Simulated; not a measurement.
## VBr3 monolayer in a perpendicular field

Aim: how the VBr3 monolayer screens a field along its normal, and what the field does to its bands. A positive field points along +c.

Main program and level: unnamed code; plane-wave DFT, PBE-D3(BJ), built-in PAW.

## Step 1: The structure

The cell holds 8 atoms: 6 Br and 2 V. Its edges and angles: a = 6.757 Å, b = 6.757 Å, c = 37.181 Å, α = 90.0°, β = 90.0°, γ = 120.0°. Vacuum lies along c.

## Step 2: Relaxation

The starting cell is a guess, so the in-plane lattice and the atoms are relaxed first, with the slab cut off from its images along the normal.

Contents of input.yaml:

```yaml
crystal:
  lattice:
    - [6.75725, 0.0, 0.0]
    - [-3.378625, 5.8519501597, 0.0]
    - [0.0, 0.0, 37.1813060013]
  atoms:
    - { symbol: Br, position: [0.64, 0.0, 0.4585637739] }
    - { symbol: Br, position: [0.0, 0.64, 0.4585637739] }
    - { symbol: Br, position: [0.36, 0.36, 0.4585637739] }
    - { symbol: V, position: [0.3333333333, 0.6666666667, 0.5], spin: 1.0 }
    - { symbol: V, position: [0.6666666667, 0.3333333333, 0.5], spin: 1.0 }
    - { symbol: Br, position: [0.36, 0.0, 0.5414362261] }
    - { symbol: Br, position: [0.0, 0.36, 0.5414362261] }
    - { symbol: Br, position: [0.64, 0.64, 0.5414362261] }
  periodic: [true, true, false]
magnetization:
  spin_polarized: true
kpoints:
  mp_grid: { grid: [6, 6, 1] }
hamiltonian:
  xc: pbe
  dispersion: d3bj
scf:
  occupations: { method: fermi_dirac, width: 0.05 }
  convergence: { dr2_threshold: 1.0e-09 }
relax:
  f_tol: 0.004
  max_steps: 90
  cell: {}
output:
  write_potential: true
  write_density: true
  volumetric_format: npy
```

Started as:

```bash
dft run input.yaml --threads 4 --pin off --max-ram 12288MiB --backend cpu --events-out ev --progress --plain --runs-dir out
```

Numbers of over 12 decimals in the logs are rounded to 6 here.

The program printed:

```text
Warning: relax.cell: scf.convergence.dr2_threshold = 1e-9 eV is looser than the 4.67506632932e-10 eV advised for a relaxation that steers and ends on the stress (1e-10 eV for each atom of the cell: 8, times the square of relax.cell.stress_2d_tol = 0.05 N/m over 13.1 Å (the atoms' height at the walk's start and 5 Å past either face), 3.822e-2 GPa, over a crystal's default 0.05). What an SCF threshold leaves in a stress goes as its square root, and in the free energy as the threshold itself, and one threshold admits the most on a small cell: [figures from the program's tests cut] Set scf.convergence.dr2_threshold to 4.67506632932e-10 eV or tighter. [rest of the remark cut]
Engine: dft, aarch64-unknown-linux-gnu
Pseudopotentials: kind: paw
Pseudopotential: Br, paw, valence charge 7, recommended cutoff 420 eV (normal), Br.paw
Pseudopotential: V, paw, valence charge 13, recommended cutoff 420 eV (normal), V.paw
Functional definition: PBE
  parameter kappa = 0.804
  parameter beta = 0.066725
  exchange = pbe_x(kappa = kappa, mu = beta*pi^2/3)
  correlation = pbe_c(beta = beta)
Crystal: 8 atoms, lattice volume = 1470.264 Å³
Basis set: ecut = 420 eV, 28769 PW (Γ), exchange–correlation on 96×96×500 points (8 copies of the dense FFT grid, shifted against one another)
Bands: 43, of which v1, the nominal top of the filled ones, is band 34 counted from 1 (33 counted from 0)
Symmetry: 12 space group operations
Space group: P-31m (ITA 162), of the structure as read, at distance tolerance 1.1e-4 Å
Magnetic group: BNS 162.73 (UNI 1303), of the structure as read, at distance tolerance 1.1e-4 Å
k-points: 7 of 36
Non-local potential: Br, projectors of the file, l = 0: 2, l = 1: 2, l = 2: 2
Non-local potential: V, projectors of the file, l = 0: 3, l = 1: 2, l = 2: 3, l = 3: 1
PAW form: soft (Blöchl's): semilocal exchange-correlation on the pseudo side does not see the compensation charge
PAW one-centre angular grid: Br, 110 points (default); XC on 64 Gauss nodes
PAW one-centre angular grid: V, 590 points (default); XC on 64 Gauss nodes
Initial density: superposition of atomic densities (neutral atoms: chi_scale 0, normalization atom)
Starting moments: Σ|m| = 2 μB on 2 of 8 sites
Initial wavefunctions: pseudopotential atomic-orbital guess
Functional: x = pbe(κ = 0.804, μ = 0.219515), c = pbe(β = 0.066725)
iter 1 solved again at ethr=2.91e-3 eV; its pass at ethr=3.10e-3 eV (dr2=1.98e0 eV) is discarded
SCF iter   1: F=—  HF=-22531.360960 eV  |F-HF|=—  |Δ(HF+E_count)|=         —  Δρ=9.77e-3 (↑6.53e-3 ↓9.77e-3)  dr2=1.97e0  dr2_m=5.32e-1  M=3.270 μB ∫|m|=3.276 μB  β_m=0.30  ethr=2.91e-3  ⟨swp⟩=1.0  Hψ=4013  notcnv=0
Mixer restart at iter 1: flushing history
preconditioner: auto → LDOS  [metal: Δε(μ)=0.021 eV  Ē_g=4.574 eV  σ=0.050 eV  W_gap=0.10  n_scr=108 (ndim 8)  ℏωp=6.1 eV  f_vac=0.803  D(μ)=18.20/eV (n_scr^D=94)]
spin=Collinear: LDOS preconditioning applied to the charge; magnetization (m = ρ↑ − ρ↓) channel mixes plain (no charge-response kernel on spin).
SCF iter   2: F=—  HF=-22531.310225 eV  |F-HF|=—  |Δ(HF+E_count)|=   5.07e-2  Δρ=9.96e-3 (↑6.27e-3 ↓9.96e-3)  dr2=1.11e0  dr2_m=7.24e-1  M=3.904 μB ∫|m|=3.913 μB  β_m=0.58  ethr=2.90e-3  ⟨swp⟩=1.8  Hψ=641  notcnv=0
SCF iter   3: F=—  HF=-22531.928477 eV  |F-HF|=—  |Δ(HF+E_count)|=   6.18e-1  Δρ=3.05e-3 (↑2.28e-3 ↓3.05e-3)  dr2=8.22e-2  dr2_m=8.39e-2  M=4.000 μB ∫|m|=4.325 μB  β_m=0.72  ethr=1.63e-3  ⟨swp⟩=3.1  Hψ=1132  notcnv=0
SCF iter   4: F=—  HF=-22532.051610 eV  |F-HF|=—  |Δ(HF+E_count)|=         —  Δρ=2.19e-3 (↑1.87e-3 ↓2.19e-3)  dr2=1.04e-2  dr2_m=5.33e-2  M=4.000 μB ∫|m|=4.802 μB  β_m=0.72  ethr=1.21e-4  ⟨swp⟩=3.5  Hψ=1460  notcnv=0  defer=2
SCF iter   5: F=—  HF=-22532.051751 eV  |F-HF|=—  |Δ(HF+E_count)|=   1.41e-4  Δρ=8.50e-4 (↑8.50e-4 ↓7.10e-4)  dr2=6.40e-4  dr2_m=7.83e-3  M=4.000 μB ∫|m|=4.936 μB  β_m=0.86  ethr=1.53e-5  ⟨swp⟩=2.3  Hψ=1134  notcnv=0  defer=2
SCF iter   6: F=—  HF=-22532.052858 eV  |F-HF|=—  |Δ(HF+E_count)|=         —  Δρ=3.50e-4 (↑3.50e-4 ↓3.07e-4)  dr2=5.02e-4  dr2_m=1.31e-3  M=4.000 μB ∫|m|=4.983 μB  β_m=0.86  ethr=9.41e-7  ⟨swp⟩=2.9  Hψ=1390  notcnv=0  defer=3
SCF iter   7: F=—  HF=-22532.053063 eV  |F-HF|=—  |Δ(HF+E_count)|=   2.05e-4  Δρ=1.48e-4 (↑1.48e-4 ↓4.99e-5)  dr2=7.75e-5  dr2_m=1.18e-4  M=4.000 μB ∫|m|=4.996 μB  β_m=0.93  ethr=7.38e-7  ⟨swp⟩=2.4  Hψ=1129  notcnv=0  defer=4
SCF iter   8: F=—  HF=-22532.053240 eV  |F-HF|=—  |Δ(HF+E_count)|=   1.78e-4  Δρ=6.76e-5 (↑6.76e-5 ↓3.94e-5)  dr2=8.46e-5  dr2_m=2.37e-5  M=4.000 μB ∫|m|=4.993 μB  β_m=0.94  ethr=1.14e-7  ⟨swp⟩=2.9  Hψ=1291  notcnv=0  defer=4
SCF iter   9: F=—  HF=-22532.053277 eV  |F-HF|=—  |Δ(HF+E_count)|=   3.61e-5  Δρ=2.24e-5 (↑1.99e-5 ↓2.24e-5)  dr2=5.80e-6  dr2_m=4.53e-6  M=4.000 μB ∫|m|=4.994 μB  β_m=0.93  ethr=1.14e-7  ⟨swp⟩=2.5  Hψ=1153  notcnv=0  defer=4
SCF iter  10: F=—  HF=-22532.053280 eV  |F-HF|=—  |Δ(HF+E_count)|=   3.26e-6  Δρ=9.36e-6 (↑6.97e-6 ↓9.36e-6)  dr2=5.37e-7  dr2_m=8.15e-7  M=4.000 μB ∫|m|=4.994 μB  β_m=0.90  ethr=8.52e-9  ⟨swp⟩=2.5  Hψ=1164  notcnv=0  defer=4
SCF iter  11: F=—  HF=-22532.053280 eV  |F-HF|=—  |Δ(HF+E_count)|=   6.64e-8  Δρ=1.66e-6 (↑1.66e-6 ↓1.18e-6)  dr2=5.78e-8  dr2_m=1.79e-8  M=4.000 μB ∫|m|=4.994 μB  β_m=0.95  ethr=7.90e-10  ⟨swp⟩=2.9  Hψ=1271  notcnv=0  defer=4
SCF iter  12: F=—  HF=-22532.053280 eV  |F-HF|=—  |Δ(HF+E_count)|=   5.77e-8  Δρ=5.57e-7 (↑5.57e-7 ↓3.33e-7)  dr2=1.99e-9  dr2_m=2.28e-9  M=4.000 μB ∫|m|=4.994 μB  β_m=0.97  ethr=8.49e-11  ⟨swp⟩=2.8  Hψ=1246  notcnv=0  defer=4
SCF iter  13: F=—  HF=-22532.053280 eV  |F-HF|=—  |Δ(HF+E_count)|=   4.45e-8  Δρ=1.15e-7 (↑1.15e-7 ↓3.15e-8)  dr2=1.31e-10  dr2_m=4.10e-11  M=4.000 μB ∫|m|=4.994 μB  β_m=0.93  ethr=2.93e-12  ⟨swp⟩=2.9  Hψ=1240  notcnv=0  defer=4
SCF iter  14: F=-22532.053280 eV  HF=-22532.053280 eV  |F-HF|=9.09e-10  |Δ(HF+E_count)|=  4.69e-10  Δρ=2.55e-8 (↑2.55e-8 ↓9.36e-9)  dr2=3.24e-12  dr2_m=2.53e-12  M=4.000 μB ∫|m|=4.994 μB  ethr=1.00e-12  ⟨swp⟩=6.6  Hψ=3716  notcnv=0
SCF 1 converged in 14 iterations: F = -22532.053280 eV  dr2 = 3.24e-12
  greatest PAW one-centre occupation: 0.999 electrons in one spin orbital (limit 2), on the V atom at site 4 (counted from 0), in its partial waves of l = 0
relax step   1: F+E_penalty+E_count = -22532.05327995 eV  Δ(F+E_penalty+E_count) = +0.000e0 eV  max|allowed force component| = 8.416e-1 eV/Å  Δτ_max = 0.0000 Å  P = -3.412 N/m  Ω = 1470.264 Å³  fix = [c, alpha, beta]  reactions: c +0.000 N/m  (14 SCF iters, accepted)
Crystal: 8 atoms, lattice volume = 1433.051 Å³
[...]
relax step   7: F+E_penalty+E_count = -22532.73984060 eV  Δ(F+E_penalty+E_count) = -8.183e-5 eV  max|allowed force component| = 1.002e-3 eV/Å  Δτ_max = 0.0025 Å  P = +0.008 N/m  Ω = 1296.634 Å³  energy of the carried Pulay correction = +2.847e-3 eV  fix = [c, alpha, beta]  reactions: c +0.000 N/m  (8 SCF iters, accepted)
Basis set: ecut = 420 eV, 25421 PW (Γ), exchange–correlation on 90×90×500 points (8 copies of the dense FFT grid, shifted against one another)
Initial wavefunctions: pseudopotential atomic-orbital guess (no wavefunctions were taken with the density)
iter 1 solved again at ethr=3.25e-7 eV; its pass at ethr=3.10e-3 eV (dr2=2.21e-4 eV) is discarded
SCF iter   1: F=—  HF=-22532.736578 eV  |F-HF|=—  |Δ(HF+E_count)|=         —  Δρ=2.74e-5 (↑2.65e-5 ↓2.74e-5)  dr2=1.83e-5  dr2_m=9.12e-7  M=4.000 μB ∫|m|=4.561 μB  β_m=0.65  ethr=3.25e-7  ⟨swp⟩=6.1  Hψ=6156  notcnv=0  defer=1
preconditioner: auto → LDOS  [metal: Δε(μ)=0.010 eV  Ē_g=7.866 eV  σ=0.050 eV  W_gap=0.05  n_scr=96 (ndim 8)  ℏωp=7.4 eV  f_vac=0.809  D(μ)=10.08/eV (n_scr^D=32)]
spin=Collinear: LDOS preconditioning applied to the charge; magnetization (m = ρ↑ − ρ↓) channel mixes plain (no charge-response kernel on spin).
SCF iter   2: F=—  HF=-22532.736344 eV  |F-HF|=—  |Δ(HF+E_count)|=   2.34e-4  Δρ=1.96e-5 (↑1.96e-5 ↓1.30e-5)  dr2=1.10e-5  dr2_m=3.21e-7  M=4.000 μB ∫|m|=4.561 μB  β_m=0.51  ethr=2.69e-8  ⟨swp⟩=2.3  Hψ=1112  notcnv=0  defer=1
SCF iter   3: F=—  HF=-22532.736342 eV  |F-HF|=—  |Δ(HF+E_count)|=   2.32e-6  Δρ=6.93e-6 (↑6.21e-6 ↓6.93e-6)  dr2=1.98e-6  dr2_m=2.91e-8  M=4.000 μB ∫|m|=4.561 μB  β_m=0.63  ethr=1.61e-8  ⟨swp⟩=2.1  Hψ=788  notcnv=0  defer=1
SCF iter   4: F=—  HF=-22532.736344 eV  |F-HF|=—  |Δ(HF+E_count)|=   2.22e-6  Δρ=2.42e-6 (↑2.42e-6 ↓2.05e-6)  dr2=2.86e-8  dr2_m=4.39e-8  M=4.000 μB ∫|m|=4.561 μB  β_m=0.77  ethr=2.91e-9  ⟨swp⟩=2.5  Hψ=1017  notcnv=0  defer=1
SCF iter   5: F=—  HF=-22532.736345 eV  |F-HF|=—  |Δ(HF+E_count)|=   8.66e-7  Δρ=8.03e-7 (↑8.03e-7 ↓3.84e-7)  dr2=1.95e-8  dr2_m=1.78e-9  M=4.000 μB ∫|m|=4.561 μB  β_m=0.71  ethr=4.21e-11  ⟨swp⟩=3.1  Hψ=1439  notcnv=0  defer=1
SCF iter   6: F=—  HF=-22532.736345 eV  |F-HF|=—  |Δ(HF+E_count)|=   1.54e-9  Δρ=2.13e-7 (↑2.13e-7 ↓1.11e-7)  dr2=1.06e-9  dr2_m=8.87e-11  M=4.000 μB ∫|m|=4.561 μB  β_m=0.65  ethr=2.87e-11  ⟨swp⟩=2.3  Hψ=1031  notcnv=0  defer=1
SCF iter   7: F=-22532.736345 eV  HF=-22532.736345 eV  |F-HF|=2.97e-9  |Δ(HF+E_count)|=   1.76e-8  Δρ=5.14e-8 (↑5.14e-8 ↓3.42e-8)  dr2=7.27e-11  dr2_m=1.04e-11  M=4.000 μB ∫|m|=4.561 μB  ethr=1.47e-12  ⟨swp⟩=20.9  Hψ=4645  notcnv=0
SCF 8 converged in 7 iterations: F = -22532.736345 eV  dr2 = 7.27e-11
relax step   8: F+E_penalty+E_count = -22532.73634462 eV  Δ(F+E_penalty+E_count) = +3.496e-3 eV  max|allowed force component| = 1.300e-3 eV/Å  Δτ_max = 0.0000 Å  P = +0.012 N/m  Ω = 1296.634 Å³  fix = [c, alpha, beta]  reactions: c +0.000 N/m  stress off target by 1.20e-2 N/m on what of the cell is left free  SCF on the basis re-selected at this cell (its energy is not comparable with the rows above)  (7 SCF iters)
basis re-selected at this cell: Δ(F+E_penalty+E_count) = +3.496e-3 eV, ΔP = +0.004 N/m vs the last step (what re-selecting the basis moved, of the pressure what is left beyond the Pulay correction that the steps carried, after the strain that the cell walked since its last selection, with what the two solves' SCF thresholds leave and, on support functions, any second-order correction that the steps lacked; it is no measure of the basis error at this ecutwfc). The dense FFT grid was sized anew with the basis: this SCF ran on 45×45×250 points, the steps before it on 48×48×250, so part of this shift can come from that change (see relax.cell in the input reference). [rest of the remark cut]
WARN: The output density's exchange-correlation potential varies sharply where the density is thin. Do not read a vacuum level from v_tot or v_xc, or from such a field of the output density. On a cell that repeats whose density bears no net charge and no dipole along the vacuum's axis use v_es (v_loc + v_h of the components); under efield.dipole_correction with no amplitude use v_es + v_field, which holds any externa [...]
SCF converged after 7 iterations
Magnetization: 4.0000 μB (36.0000 up, 32.0000 down)
Absolute magnetization: 4.5601 μB (∫|ρ↑−ρ↓|, with the PAW one-centre terms)
Spin contamination: 0.0925 ħ² per cell (⟨S²⟩ above its minimum at these occupations)
Per-site moments (μB) at R_I (Å): [(-0.033762, 1.042954), (-0.033762, 1.042954), (-0.033762, 1.042954), (1.809784, 1.042954), (1.809784, 1.042954), (-0.033762, 1.042954), (-0.033762, 1.042954), (-0.033762, 1.042954)]
Free energy (F): -22532.736345 eV
Harris-Foulkes:  -22532.736345 eV  (|F-HF|=2.97e-9)
Internal energy: -22532.655556 eV  (E = F + TS)
E sigma→0 (E₀):  -22532.695950 eV
Entropy (-TS):   -0.080789 eV (-10.099 meV/atom)
Fermi energy:    -5.559117 eV
--- Per-component energies (eV) ---
  E_band       = -1387.006785
  E_kinetic    = 1465.550991
  E_local      = -98741.839506  (includes V_loc(G=0)·N_el)
  E_nonlocal   = 336.051414
  E_hartree    = 48483.526178
  E_xc         = -1843.021321
  E_vxc        = -945.662400  (∫ρ·V_xc dr)
  E_paw        = -15708.198071  (= ΣΔE_a)
  E_vpaw       = -468.161182  (= ΣTr[D̂ρ^β])
  E_aug_tail   = 0.000525  (compensation charges beyond the density's cutoff)
  E_ewald      = 43476.922077
  E_disp       = -1.647843  (pairwise vdW)
  E_smearing   = -0.080789  (= −TS)
  E_closure    = -0.000000  (closes the sum)
  Σ components = -22532.736345   (vs F -22532.736345, Δ=0.00e0)
--- Forces (eV/Å), atoms counted from 1 ---
  atom   1  Br     0.00129955     0.00000000     0.00025151
  atom   2  Br    -0.00064977     0.00112544     0.00025151
  atom   3  Br    -0.00064977    -0.00112544     0.00025151
  atom   4  V      0.00000000     0.00000000     0.00000000
  atom   5  V     -0.00000000    -0.00000000    -0.00000000
  atom   6  Br    -0.00129955    -0.00000000    -0.00025151
  atom   7  Br     0.00064977    -0.00112544    -0.00025151
  atom   8  Br     0.00064977     0.00112544    -0.00025151
  max |Σ_I F_I| component: 2.82e-18 eV/Å
--- 2D stress c σ (N/m, compression-positive) ---
        0.011980      -0.000000      -0.000000
       -0.000000       0.011980      -0.000000
       -0.000000      -0.000000       0.000000
  P = ½ c Tr σ = 0.0120 N/m
--- Band table (eV; the first three rows and the last of 14) ---
  k-point 0 ↑: bands = [... 30 lower, -6.8964, -6.8964, -5.9194, -5.8169, -5.8169, -5.7319, -5.5216, -5.5216, ... 5 higher]
  k-point 1 ↑: bands = [... 30 lower, -7.3225, -7.0127, -5.9464, -5.7759, -5.7502, -5.6233, -5.5448, -5.5109, ... 5 higher]
  k-point 2 ↑: bands = [... 30 lower, -7.3085, -7.1030, -6.0255, -5.8292, -5.7233, -5.5602, -5.4815, -5.4685, ... 5 higher]
  k-point 6 ↓: bands = [... 30 lower, -7.2869, -7.2869, -4.1224, -4.1224, -3.9340, -3.7168, -3.4831, -3.4831, ... 5 higher]
  the weakly bound empty levels are not read free of the cell's end (no_gap_told)
--- Relaxed structure (7 steps of the walk, 7 accepted, 1 SCFs on fresh bases) ---
  F+E_penalty+E_count = -22532.73634462 eV   max|allowed force component| = 1.300e-3 eV/Å   (the final SCF, on the basis selected at the relaxed cell)
  cell:  # Å, volume = 1296.6339 Å³
    - [6.345722, 0.0, 0]
    - [-3.172861, 5.495556, 0]
    - [0, 0, 37.1813060013]
  atoms:
    - { symbol: Br, position: [0.649068, -7.410877693045895e-19, 0.460636] }
    - { symbol: Br, position: [-2.220446049250313e-16, 0.649068, 0.460636] }
    - { symbol: Br, position: [0.350932, 0.350932, 0.460636] }
    - { symbol: V, position: [0.333333, 0.666667, 0.5] }
    - { symbol: V, position: [0.666667, 0.333333, 0.5] }
    - { symbol: Br, position: [0.350932, -7.410877693045895e-19, 0.539364] }
    - { symbol: Br, position: [2.7755575615628914e-17, 0.350932, 0.539364] }
    - { symbol: Br, position: [0.649068, 0.649068, 0.539364] }
```

The job ended after 2.2 min (4 threads of Arm Neoverse V2, shared host; peak memory 2.5 GiB).

Relaxation path:

```tsv
step	energy less that of the first step (eV)	largest force component (eV/Å)	volume (Å³)
1	0.0000	0.8416	1470.26
2	-0.4584	0.5396	1433.05
3	-0.6237	0.0769	1394.62
4	-0.6523	0.0372	1363.41
5	-0.6761	0.0666	1321.70
6	-0.6865	0.0076	1298.82
7	-0.6866	0.0010	1296.63
8*	-0.6831	0.0013	1296.63
```

Relaxation steps marked * repeat the geometry before them on a plane-wave basis chosen anew for their cell, so energy and pressure can jump there.

Forces are held to the 12 operations that the run works with; a distortion that breaks them can't arise in this run.

```tsv
cell as run	before	after	change
a (Å)	6.757	6.346	-6.1 %
b (Å)	6.757	6.346	-6.1 %
```

The atoms that moved most (Å, along periodic axes as changes of fractional coordinates times the final cell, across vacuum about the mean position):

```tsv
atom	dx	dy	dz	length
Br1	0.058	0.000	0.077	0.096
Br3	-0.029	-0.050	0.077	0.096
Br2	-0.029	0.050	0.077	0.096
Br7	0.029	-0.050	-0.077	0.096
Br6	-0.058	0.000	-0.077	0.096
Br8	0.029	0.050	-0.077	0.096
```

This step gave:

```
energy at zero smearing : -22532.6960 eV
total moment            : 4.000 μB
site moments            : -0.03376, -0.03376, -0.03376, 1.810, 1.810, -0.03376, -0.03376, -0.03376 μB
```

Site moment by atom:

```tsv
atom	site moment (μB)
Br1	-0.03
Br2	-0.03
Br3	-0.03
V4	1.81
V5	1.81
Br6	-0.03
Br7	-0.03
Br8	-0.03
```

The lattice constant a goes from 6.757 to 6.346 Å.

(Continued in part 2 of 2.)

[Logs are printed without paths, hosts, clocks, repeated set-up lines and the standing remarks that a program may print on its own settings, such as how far it seeks lower states.]

[Hosts, paths, dates, database ids (printed as entryN), source tags and the programs' standing remarks are cut or masked in the printed files.]

[Maps of the electrostatic potential energy from the program leave out the sawtooth potential of an applied field or a dipole correction, so their vacuum need not be flat; planar profiles and work functions include it.]
